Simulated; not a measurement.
## Residual resistivity of an alloy: Cu(111) with 4 layers of random Cu-Cr, 2x2

Wanted: resistance against the alloy's length, first Cu(111) with 4 layers of random Cu-Cr, 2x2.

Method: plane-wave DFT, PBE, PAW files; ballistic transport by layer matching (Landauer), zero bias; PAW set soft_1.

## Step 1: The starting structure

The cell holds 40 atoms: 32 Cu and 8 Cr. Cell: a = 5.112 Å, b = 5.112 Å, c = 20.923 Å, α = 93.5°, β = 86.5°, γ = 120.0°. It derives from Cu. Regions: lead, 24 atoms (24 Cu); scattering region, 16 atoms (8 Cr and 8 Cu). The structure is stacked along c, and the current runs across the ab planes.

## Step 2: With 4 alloy layers

In 4 layers a share of 0.5 of the sites is given to Cr at random. The layers about the cell's end stay perfect and serve as the lead. Disorder leaves little or no symmetry, which makes such runs dear. Energies from -0.05 to 0.05 eV in steps of 0.05 eV are too few for the program's thermal sum, so it prints no conductance; for a metal the transmission near the Fermi level serves, at a fraction of the cost.

Input file input.yaml:

```yaml
crystal:
  lattice:
    - [5.1123254594, 0.0, 0.0]
    - [-2.5561627297, 4.4274037203, 0.0]
    - [1.2780813649, -0.73790062, 20.8709812911]
  atoms:
    - { symbol: Cu, position: [0.9916666667, 0.0083333333, 0.05] }
    - { symbol: Cu, position: [0.9916666667, 0.5083333333, 0.05] }
    - { symbol: Cu, position: [0.4916666667, 0.0083333333, 0.05] }
    - { symbol: Cu, position: [0.4916666667, 0.5083333333, 0.05] }
    - { symbol: Cu, position: [0.1416666667, 0.3583333333, 0.15] }
    - { symbol: Cu, position: [0.1416666667, 0.8583333333, 0.15] }
    - { symbol: Cu, position: [0.6416666667, 0.3583333333, 0.15] }
    - { symbol: Cu, position: [0.6416666667, 0.8583333333, 0.15] }
    - { symbol: Cu, position: [0.2916666667, 0.2083333333, 0.25] }
    - { symbol: Cu, position: [0.2916666667, 0.7083333333, 0.25] }
    - { symbol: Cu, position: [0.7916666667, 0.2083333333, 0.25] }
    - { symbol: Cu, position: [0.7916666667, 0.7083333333, 0.25] }
    - { symbol: Cr, position: [0.9416666667, 0.0583333333, 0.35] }
    - { symbol: Cu, position: [0.9416666667, 0.5583333333, 0.35] }
    - { symbol: Cu, position: [0.4416666667, 0.0583333333, 0.35] }
    - { symbol: Cu, position: [0.4416666667, 0.5583333333, 0.35] }
    - { symbol: Cr, position: [0.0916666667, 0.4083333333, 0.45] }
    - { symbol: Cu, position: [0.0916666667, 0.9083333333, 0.45] }
    - { symbol: Cr, position: [0.5916666667, 0.4083333333, 0.45] }
    - { symbol: Cr, position: [0.5916666667, 0.9083333333, 0.45] }
    - { symbol: Cr, position: [0.2416666667, 0.2583333333, 0.55] }
    - { symbol: Cu, position: [0.2416666667, 0.7583333333, 0.55] }
    - { symbol: Cu, position: [0.7416666667, 0.2583333333, 0.55] }
    - { symbol: Cu, position: [0.7416666667, 0.7583333333, 0.55] }
    - { symbol: Cr, position: [0.8916666667, 0.1083333333, 0.65] }
    - { symbol: Cr, position: [0.8916666667, 0.6083333333, 0.65] }
    - { symbol: Cu, position: [0.3916666667, 0.1083333333, 0.65] }
    - { symbol: Cr, position: [0.3916666667, 0.6083333333, 0.65] }
    - { symbol: Cu, position: [0.0416666667, 0.4583333333, 0.75] }
    - { symbol: Cu, position: [0.0416666667, 0.9583333333, 0.75] }
    - { symbol: Cu, position: [0.5416666667, 0.4583333333, 0.75] }
    - { symbol: Cu, position: [0.5416666667, 0.9583333333, 0.75] }
    - { symbol: Cu, position: [0.1916666667, 0.3083333333, 0.85] }
    - { symbol: Cu, position: [0.1916666667, 0.8083333333, 0.85] }
    - { symbol: Cu, position: [0.6916666667, 0.3083333333, 0.85] }
    - { symbol: Cu, position: [0.6916666667, 0.8083333333, 0.85] }
    - { symbol: Cu, position: [0.8416666667, 0.1583333333, 0.95] }
    - { symbol: Cu, position: [0.8416666667, 0.6583333333, 0.95] }
    - { symbol: Cu, position: [0.3416666667, 0.1583333333, 0.95] }
    - { symbol: Cu, position: [0.3416666667, 0.6583333333, 0.95] }
kpoints:
  mp_grid: { grid: [5, 5, 1] }
hamiltonian:
  xc: pbe
  pseudopotentials: { kind: paw, paw: { folder: soft_1 } }
scf:
  occupations: { method: fermi_dirac, width: 0.1 }
output:
  transmission:
    leads: [[0, 4]]
    kmesh: [10, 10]
    e_range: [-0.05, 0.05]
    de: 0.05
  write_potential: true
  write_density: true
  volumetric_format: npy
```

The run is started by

```console
dft run input.yaml --threads 4 --pin off --max-ram 15360MiB --backend cpu --events-out ev --progress --plain --runs-dir out
```

Numbers of over 12 decimals in the logs are rounded to 6 here.

Output:

```text
Engine: dft, aarch64-unknown-linux-gnu
Pseudopotentials: kind: paw
Pseudopotential: Cu, paw, valence charge 19, recommended cutoff 420 eV (normal), soft_1/Cu.paw
Pseudopotential: Cr, paw, valence charge 14, recommended cutoff 420 eV (normal), soft_1/Cr.paw
Functional definition: PBE
  parameter kappa = 0.804
  parameter beta = 0.066725
  exchange = pbe_x(kappa = kappa, mu = beta*pi^2/3)
  correlation = pbe_c(beta = beta)
Crystal: 40 atoms, lattice volume = 472.401 Å³
Basis set: ecut = 420 eV, 9295 PW (Γ)
Bands: 432, of which v1, the nominal top of the filled ones, is band 360 counted from 1 (359 counted from 0)
Symmetry: 1 space group operations
Space group: P1 (ITA 1), of the structure as read, at distance tolerance 7.8e-5 Å
k-points: 13 of 25 (time reversal used)
Non-local potential: Cu, projectors of the file, l = 0: 3, l = 1: 2, l = 2: 3, l = 3: 1
Non-local potential: Cr, projectors of the file, l = 0: 3, l = 1: 2, l = 2: 3, l = 3: 1
PAW form: soft (Blöchl's): semilocal exchange-correlation on the pseudo side does not see the compensation charge
PAW one-centre angular grid: Cu, 590 points (default); XC on 64 Gauss nodes
PAW one-centre angular grid: Cr, 590 points (default); XC on 64 Gauss nodes
Initial density: superposition of atomic densities (chi_scale 0.1, normalization cell, long waves of neutral atoms (reshape's long-wave potential 5.07 eV rms, cloud 2.71 Å wide))
Initial wavefunctions: pseudopotential atomic-orbital guess
Functional: x = pbe(κ = 0.804, μ = 0.219515), c = pbe(β = 0.066725)
SCF iter   1: F=—  HF=-239096.334324 eV  |F-HF|=—  |Δ(HF+E_count)|=         —  Δρ=5.01e-1  dr2=4.37e3  ethr=3.10e-3  ⟨swp⟩=4.9  Hψ=15380  notcnv=0  defer=124
preconditioner: auto → Kerker (q_TF=auto, 2.927 Å⁻¹)  [metal: Δε(μ)=0.005 eV  Ē_g=6.620 eV  σ=0.100 eV  W_gap=0.01  n_scr=212 (ndim 8)  ℏωp=34.2 eV  f_vac=0.000  D(μ)=98.31/eV (n_scr^D=1798)]
SCF iter   2: F=—  HF=-239041.183359 eV  |F-HF|=—  |Δ(HF+E_count)|=    5.52e1  Δρ=1.78e-1  dr2=1.14e3  ethr=3.10e-3  ⟨swp⟩=2.0  Hψ=11640  notcnv=0  defer=437
SCF iter   3: F=—  HF=-239028.330232 eV  |F-HF|=—  |Δ(HF+E_count)|=    1.29e1  Δρ=1.06e-1  dr2=4.63e2  ethr=3.10e-3  ⟨swp⟩=2.0  Hψ=9307  notcnv=0  defer=456
SCF iter   4: F=—  HF=-239024.343793 eV  |F-HF|=—  |Δ(HF+E_count)|=    3.99e0  Δρ=6.43e-2  dr2=2.65e2  ethr=3.10e-3  ⟨swp⟩=2.1  Hψ=8074  notcnv=0  defer=456
SCF iter   5: F=—  HF=-239023.689720 eV  |F-HF|=—  |Δ(HF+E_count)|=   6.54e-1  Δρ=4.99e-2  dr2=1.65e2  ethr=3.10e-3  ⟨swp⟩=1.0  Hψ=6461  notcnv=0  defer=458
SCF iter   6: F=—  HF=-239022.060029 eV  |F-HF|=—  |Δ(HF+E_count)|=    1.63e0  Δρ=2.60e-2  dr2=4.70e1  ethr=3.10e-3  ⟨swp⟩=2.2  Hψ=5334  notcnv=0  defer=458
SCF iter   7: F=—  HF=-239021.454462 eV  |F-HF|=—  |Δ(HF+E_count)|=   6.06e-1  Δρ=1.33e-2  dr2=1.31e0  ethr=3.10e-3  ⟨swp⟩=1.6  Hψ=6508  notcnv=0  defer=461
SCF iter   8: F=—  HF=-239021.443033 eV  |F-HF|=—  |Δ(HF+E_count)|=   1.14e-2  Δρ=4.68e-3  dr2=2.18e-1  ethr=1.82e-4  ⟨swp⟩=1.0  Hψ=5152  notcnv=0  defer=464
SCF iter   9: F=—  HF=-239021.450982 eV  |F-HF|=—  |Δ(HF+E_count)|=   7.95e-3  Δρ=2.57e-3  dr2=3.62e-2  ethr=3.03e-5  ⟨swp⟩=2.0  Hψ=8785  notcnv=0  defer=464
SCF iter  10: F=—  HF=-239021.447868 eV  |F-HF|=—  |Δ(HF+E_count)|=   3.11e-3  Δρ=1.24e-3  dr2=4.39e-2  ethr=5.03e-6  ⟨swp⟩=2.0  Hψ=7148  notcnv=0  defer=464
SCF iter  11: F=—  HF=-239021.447717 eV  |F-HF|=—  |Δ(HF+E_count)|=   1.51e-4  Δρ=2.51e-4  dr2=3.15e-3  ethr=5.03e-6  ⟨swp⟩=1.0  Hψ=5152  notcnv=0  defer=464
SCF iter  12: F=—  HF=-239021.447647 eV  |F-HF|=—  |Δ(HF+E_count)|=   6.99e-5  Δρ=1.71e-4  dr2=8.65e-4  ethr=4.37e-7  ⟨swp⟩=1.0  Hψ=5152  notcnv=0  defer=464
SCF iter  13: F=—  HF=-239021.447609 eV  |F-HF|=—  |Δ(HF+E_count)|=   3.84e-5  Δρ=8.32e-5  dr2=7.73e-5  ethr=1.20e-7  ⟨swp⟩=1.0  Hψ=5152  notcnv=0  defer=464
SCF iter  14: F=—  HF=-239021.447489 eV  |F-HF|=—  |Δ(HF+E_count)|=   1.20e-4  Δρ=3.61e-5  dr2=2.51e-5  ethr=1.07e-8  ⟨swp⟩=2.5  Hψ=9633  notcnv=0  defer=464
SCF iter  15: F=—  HF=-239021.447489 eV  |F-HF|=—  |Δ(HF+E_count)|=   4.48e-8  Δρ=3.29e-5  dr2=8.10e-6  ethr=3.48e-9  ⟨swp⟩=2.0  Hψ=6920  notcnv=0  defer=464
SCF iter  16: F=—  HF=-239021.447488 eV  |F-HF|=—  |Δ(HF+E_count)|=   8.09e-7  Δρ=1.17e-5  dr2=6.56e-7  ethr=1.13e-9  ⟨swp⟩=2.0  Hψ=7126  notcnv=0  defer=464
SCF iter  17: F=-239021.447488 eV  HF=-239021.447488 eV  |F-HF|=8.94e-8  |Δ(HF+E_count)|=   8.61e-8  Δρ=3.36e-6  dr2=8.83e-8  ethr=1.39e-11  ⟨swp⟩=6.2  Hψ=21621  notcnv=0
SCF 1 converged in 17 iterations: F = -239021.447488 eV  dr2 = 8.83e-8
  greatest PAW one-centre occupation: 1.000 electrons in one spin orbital (limit 2), on the Cr atom at site 16 (counted from 0), in its partial waves of l = 0
transmission: 162 of 1560 steps passed
transmission: 315 of 1560 steps passed
[...]
transmission: 1560 of 1560 steps passed
SCF converged after 17 iterations
Free energy (F): -239021.447488 eV
Harris-Foulkes:  -239021.447488 eV  (|F-HF|=8.94e-8)
Internal energy: -239020.522494 eV  (E = F + TS)
E sigma→0 (E₀):  -239020.984991 eV
Entropy (-TS):   -0.924994 eV (-23.125 meV/atom)
Fermi energy:    16.873570 eV
--- Per-component energies (eV) ---
  E_band       = -12908.466470
  E_kinetic    = 10804.207191
  E_local      = -162710.509283  (includes V_loc(G=0)·N_el)
  E_nonlocal   = 28760.758114
  E_hartree    = 70044.421967
  E_xc         = -3141.659054
  E_vxc        = -4039.824008  (∫ρ·V_xc dr)
  E_paw        = -67789.467689  (= ΣΔE_a)
  E_vpaw       = -25812.025616  (= ΣTr[D̂ρ^β])
  E_aug_tail   = 0.039537  (compensation charges beyond the density's cutoff)
  E_ewald      = -114988.313277
  E_smearing   = -0.924994  (= −TS)
  E_closure    = -0.000000  (closes the sum)
  Σ components = -239021.447488   (vs F -239021.447488, Δ=0.00e0)
--- Band table (eV; the first three rows and the last of 13) ---
  k-point 0: bands = [... 356 lower, 16.7668, 16.9807, 17.0119, 17.0798, 17.1588, 17.2588, 17.4189, 17.4397, ... 68 higher]
  k-point 1: bands = [... 356 lower, 16.6938, 16.7449, 16.8260, 16.8630, 16.9706, 17.0613, 17.1067, 17.1969, ... 68 higher]
  k-point 2: bands = [... 356 lower, 16.6391, 16.6970, 16.7179, 16.7318, 16.8218, 16.8887, 16.9487, 17.0373, ... 68 higher]
  k-point 12: bands = [... 356 lower, 16.6246, 16.7289, 16.7938, 16.8283, 16.9324, 16.9391, 17.0627, 17.1423, ... 68 higher]
--- Transmission ---
  basis      : 199 plane waves across, 30 finite elements along
  points     : 52, standing for a mesh of 10 x 10
  energies   : 3 from -0.050000 to 0.050000 eV about the Fermi level, 0.050000 eV apart; the leads are filled to 0.000000 eV, and channels, transmission and decay are at 0.000000 eV
  crystal 0  : Cu4, at the sites [0, 4], period 2.0871 Å, over 12.52 Å; its Hamiltonian steps by up to 11.2 meV
    offset         : up to 0.0000 Å between an atom of the period and one for which it stands
    channels       : 3.210000e0 a spin
    conductance    : none, the energies end too early or step too widely for 300 K: set another output.transmission.e_range or a lower de, or, where they end at an eighth of basis.ecutwfc, a higher one
  junction   : crystal 0 to crystal 0, 0.70 to 19.48 Å
    transmission   : 9.915242e-1 a spin
    conductance    : none, the energies end too early or step too widely for 300 K: set another output.transmission.e_range or a lower de, or, where they end at an eighth of basis.ecutwfc, a higher one
```

Wall time 15 min (4 threads of Arm Neoverse N1, shared host); peak memory 4.8 GiB.

Reading the cycles: dr2 is the Hartree energy of the density residual (eV), the measure of convergence; HF is the Harris–Foulkes estimate of the energy, which meets the free energy F at convergence.

This run has no spin polarisation, although Cr can carry a moment.

Numbers from this step:

```yaml
free_energy: -239021.4475 eV
energy_at_zero_smearing: -239020.9850 eV
fermi_energy: 16.87 eV
cell_area: 22.63 Å²
transmission_per_spin_nearest_the_fermi_level: 0.9915
open_channels_per_spin_nearest_the_fermi_level: 3.21
step_of_the_lead_s_potential: 11.2 meV
```

Per spin. Transmission, zone mean against energy, zero at the Fermi level:

```tsv
energy (eV)	transmission, zone mean
-0.0500	0.960
0.0000	0.992
0.0500	0.981
```

Per spin. Open channels, zone mean, lead against energy, zero at the Fermi level:

```tsv
energy (eV)	open channels, zone mean, lead
-0.0500	3.21
0.0000	3.21
0.0500	3.19
```

Transmission over k1 and k2. At 0.0000 eV from the Fermi level.

Ten even steps from '_' (0.14) to '@' (1.59):
```
**%%==::++##**++::++
==++..__..==**##==--
--==..**==--##==##++
%%==++%%##**%%****@@
@@%%##@@**__**@@##%%
%%@@****%%**##%%++==
--++##==##--==**..==
==--==##**==..__..++
**++::++**##++::==%%
**%%%%**##@@##**%%%%
```
Columns: k1 (b1) from -0.5 to 0.4; rows upwards: k2 (b2) from -0.5 to 0.4.

Open channels over k1 and k2. At 0.0000 eV from the Fermi level.

Ten even steps from '0' (3.00) to '9' (4.00):
```
0900090000
0090090000
0009090000
0000000000
9999000999
0000000000
0000090900
0000090090
0000090009
9000090000
```
Columns: k1 (b1) from -0.5 to 0.4; rows upwards: k2 (b2) from -0.5 to 0.4.

Over the solved energies the transmission per spin lies between 0.960 and 0.992, out of 3.20 channels of the lead on average (up to 3.21).

## Step 3: With 8 alloy layers

In 8 layers a share of 0.5 of the sites is given to Cr at random. A fresh draw is used; the growth of the resistance with length is what counts.

System of this step: Cu(111) with 8 layers of random Cu-Cr, 2x2. The cell holds 56 atoms: 40 Cu and 16 Cr. Its edges and angles: a = 5.112 Å, b = 5.112 Å, c = 29.257 Å, α = 87.5°, β = 92.5°, γ = 120.0°. It derives from Cu. Regions: lead, 24 atoms (24 Cu); scattering region, 32 atoms (16 Cu and 16 Cr). The structure is stacked along c, and the current runs across the ab planes.

Input file input.yaml:

```yaml
crystal:
  lattice:
    - [5.1123254594, 0.0, 0.0]
    - [-2.5561627297, 4.4274037203, 0.0]
    - [-1.2780813649, 0.73790062, 29.2193738075]
  atoms:
    - { symbol: Cu, position: [0.005952381, 0.994047619, 0.0357142857] }
    - { symbol: Cu, position: [0.005952381, 0.494047619, 0.0357142857] }
    - { symbol: Cu, position: [0.505952381, 0.994047619, 0.0357142857] }
    - { symbol: Cu, position: [0.505952381, 0.494047619, 0.0357142857] }
    - { symbol: Cu, position: [0.1845238095, 0.3154761905, 0.1071428571] }
    - { symbol: Cu, position: [0.1845238095, 0.8154761905, 0.1071428571] }
    - { symbol: Cu, position: [0.6845238095, 0.3154761905, 0.1071428571] }
    - { symbol: Cu, position: [0.6845238095, 0.8154761905, 0.1071428571] }
    - { symbol: Cu, position: [0.3630952381, 0.1369047619, 0.1785714286] }
    - { symbol: Cu, position: [0.3630952381, 0.6369047619, 0.1785714286] }
    - { symbol: Cu, position: [0.8630952381, 0.1369047619, 0.1785714286] }
    - { symbol: Cu, position: [0.8630952381, 0.6369047619, 0.1785714286] }
    - { symbol: Cu, position: [0.0416666667, 0.9583333333, 0.25] }
    - { symbol: Cu, position: [0.0416666667, 0.4583333333, 0.25] }
    - { symbol: Cu, position: [0.5416666667, 0.9583333333, 0.25] }
    - { symbol: Cr, position: [0.5416666667, 0.4583333333, 0.25] }
    - { symbol: Cr, position: [0.2202380952, 0.2797619048, 0.3214285714] }
    - { symbol: Cu, position: [0.2202380952, 0.7797619048, 0.3214285714] }
    - { symbol: Cr, position: [0.7202380952, 0.2797619048, 0.3214285714] }
    - { symbol: Cu, position: [0.7202380952, 0.7797619048, 0.3214285714] }
    - { symbol: Cr, position: [0.3988095238, 0.1011904762, 0.3928571429] }
    - { symbol: Cr, position: [0.3988095238, 0.6011904762, 0.3928571429] }
    - { symbol: Cu, position: [0.8988095238, 0.1011904762, 0.3928571429] }
    - { symbol: Cr, position: [0.8988095238, 0.6011904762, 0.3928571429] }
    - { symbol: Cu, position: [0.0773809524, 0.9226190476, 0.4642857143] }
    - { symbol: Cu, position: [0.0773809524, 0.4226190476, 0.4642857143] }
    - { symbol: Cu, position: [0.5773809524, 0.9226190476, 0.4642857143] }
    - { symbol: Cr, position: [0.5773809524, 0.4226190476, 0.4642857143] }
    - { symbol: Cr, position: [0.255952381, 0.244047619, 0.5357142857] }
    - { symbol: Cr, position: [0.255952381, 0.744047619, 0.5357142857] }
    - { symbol: Cr, position: [0.755952381, 0.244047619, 0.5357142857] }
    - { symbol: Cr, position: [0.755952381, 0.744047619, 0.5357142857] }
    - { symbol: Cu, position: [0.4345238095, 0.0654761905, 0.6071428571] }
    - { symbol: Cu, position: [0.4345238095, 0.5654761905, 0.6071428571] }
    - { symbol: Cr, position: [0.9345238095, 0.0654761905, 0.6071428571] }
    - { symbol: Cr, position: [0.9345238095, 0.5654761905, 0.6071428571] }
    - { symbol: Cr, position: [0.1130952381, 0.8869047619, 0.6785714286] }
    - { symbol: Cu, position: [0.1130952381, 0.3869047619, 0.6785714286] }
    - { symbol: Cu, position: [0.6130952381, 0.8869047619, 0.6785714286] }
    - { symbol: Cu, position: [0.6130952381, 0.3869047619, 0.6785714286] }
    - { symbol: Cu, position: [0.2916666667, 0.2083333333, 0.75] }
    - { symbol: Cu, position: [0.2916666667, 0.7083333333, 0.75] }
    - { symbol: Cr, position: [0.7916666667, 0.2083333333, 0.75] }
    - { symbol: Cr, position: [0.7916666667, 0.7083333333, 0.75] }
    - { symbol: Cu, position: [0.4702380952, 0.0297619048, 0.8214285714] }
    - { symbol: Cu, position: [0.4702380952, 0.5297619048, 0.8214285714] }
    - { symbol: Cu, position: [0.9702380952, 0.0297619048, 0.8214285714] }
    - { symbol: Cu, position: [0.9702380952, 0.5297619048, 0.8214285714] }
    - { symbol: Cu, position: [0.1488095238, 0.8511904762, 0.8928571429] }
    - { symbol: Cu, position: [0.1488095238, 0.3511904762, 0.8928571429] }
    - { symbol: Cu, position: [0.6488095238, 0.8511904762, 0.8928571429] }
    - { symbol: Cu, position: [0.6488095238, 0.3511904762, 0.8928571429] }
    - { symbol: Cu, position: [0.3273809524, 0.1726190476, 0.9642857143] }
    - { symbol: Cu, position: [0.3273809524, 0.6726190476, 0.9642857143] }
    - { symbol: Cu, position: [0.8273809524, 0.1726190476, 0.9642857143] }
    - { symbol: Cu, position: [0.8273809524, 0.6726190476, 0.9642857143] }
kpoints:
  mp_grid: { grid: [5, 5, 1] }
hamiltonian:
  xc: pbe
  pseudopotentials: { kind: paw, paw: { folder: soft_1 } }
scf:
  occupations: { method: fermi_dirac, width: 0.1 }
output:
  transmission:
    leads: [[0, 4]]
    kmesh: [10, 10]
    e_range: [-0.05, 0.05]
    de: 0.05
  write_potential: true
  write_density: true
  volumetric_format: npy
```

Output:

```text
[...]
Crystal: 56 atoms, lattice volume = 661.361 Å³
Basis set: ecut = 420 eV, 12983 PW (Γ)
Bands: 591, of which v1, the nominal top of the filled ones, is band 492 counted from 1 (491 counted from 0)
Symmetry: 1 space group operations
[...]
k-points: 13 of 25 (time reversal used)
[...]
SCF iter   1: F=—  HF=-319161.715220 eV  |F-HF|=—  |Δ(HF+E_count)|=         —  Δρ=5.56e-1  dr2=1.35e4  ethr=3.10e-3  ⟨swp⟩=4.7  Hψ=20438  notcnv=0  defer=230
[...]
SCF iter  18: F=-319039.611895 eV  HF=-319039.611895 eV  |F-HF|=3.41e-8  |Δ(HF+E_count)|=   5.83e-8  Δρ=1.33e-6  dr2=3.90e-8  ethr=1.02e-11  ⟨swp⟩=6.3  Hψ=22070  notcnv=0
SCF 1 converged in 18 iterations: F = -319039.611895 eV  dr2 = 3.90e-8
[...]
transmission: 228 of 2236 steps passed
transmission: 450 of 2236 steps passed
[...]
transmission: 2236 of 2236 steps passed
SCF converged after 18 iterations
Free energy (F): -319039.611895 eV
[...]
Internal energy: -319038.088330 eV  (E = F + TS)
E sigma→0 (E₀):  -319038.850113 eV
Entropy (-TS):   -1.523565 eV (-27.207 meV/atom)
Fermi energy:    17.083436 eV
[...]
--- Band table (eV; the first three rows and the last of 13) ---
  k-point 0: bands = [... 488 lower, 17.1003, 17.1361, 17.2358, 17.2472, 17.2834, 17.2999, 17.3060, 17.4597, ... 95 higher]
  k-point 1: bands = [... 488 lower, 16.9983, 17.0658, 17.0896, 17.1343, 17.1552, 17.2546, 17.2908, 17.3067, ... 95 higher]
  k-point 2: bands = [... 488 lower, 16.8662, 16.8866, 16.9249, 16.9794, 16.9938, 17.0210, 17.0730, 17.1667, ... 95 higher]
  k-point 12: bands = [... 488 lower, 16.9377, 16.9760, 17.0339, 17.0571, 17.1019, 17.1374, 17.2168, 17.2377, ... 95 higher]
--- Transmission ---
  basis      : 199 plane waves across, 43 finite elements along
  points     : 52, standing for a mesh of 10 x 10
[...]
channels       : 3.210000e0 a spin
[...]
junction   : crystal 0 to crystal 0, 0.70 to 27.83 Å
    transmission   : 6.865806e-1 a spin
[...]
```

Elapsed: 27 min, on 4 threads; peak memory 8 GiB; 1.6 h of CPU time.

Numbers from this step:

| Item | Value |
| --- | --- |
| free energy | -319039.6119 eV |
| energy at zero smearing | -319038.8501 eV |
| Fermi energy | 17.08 eV |
| transmission per spin nearest the Fermi level | 0.6866 |
| step of the lead's potential | 13.4 meV |

Per spin. The transmission, zone mean by energy, zero at the Fermi level:

```tsv
energy (eV)	transmission, zone mean
-0.0500	0.685
0.0000	0.687
0.0500	0.687
```

Over the solved energies the transmission per spin lies between 0.685 and 0.687, out of 3.21 channels of the lead on average (up to 3.21).

(Continued in part 2 of 2.)

[Logs are printed without paths, hosts, clocks, repeated set-up lines and the standing remarks that a program may print on its own settings, such as how far it seeks lower states.]

[Hosts, paths, dates, database ids (printed as entryN), source tags and the programs' standing remarks are cut or masked in the printed files.]
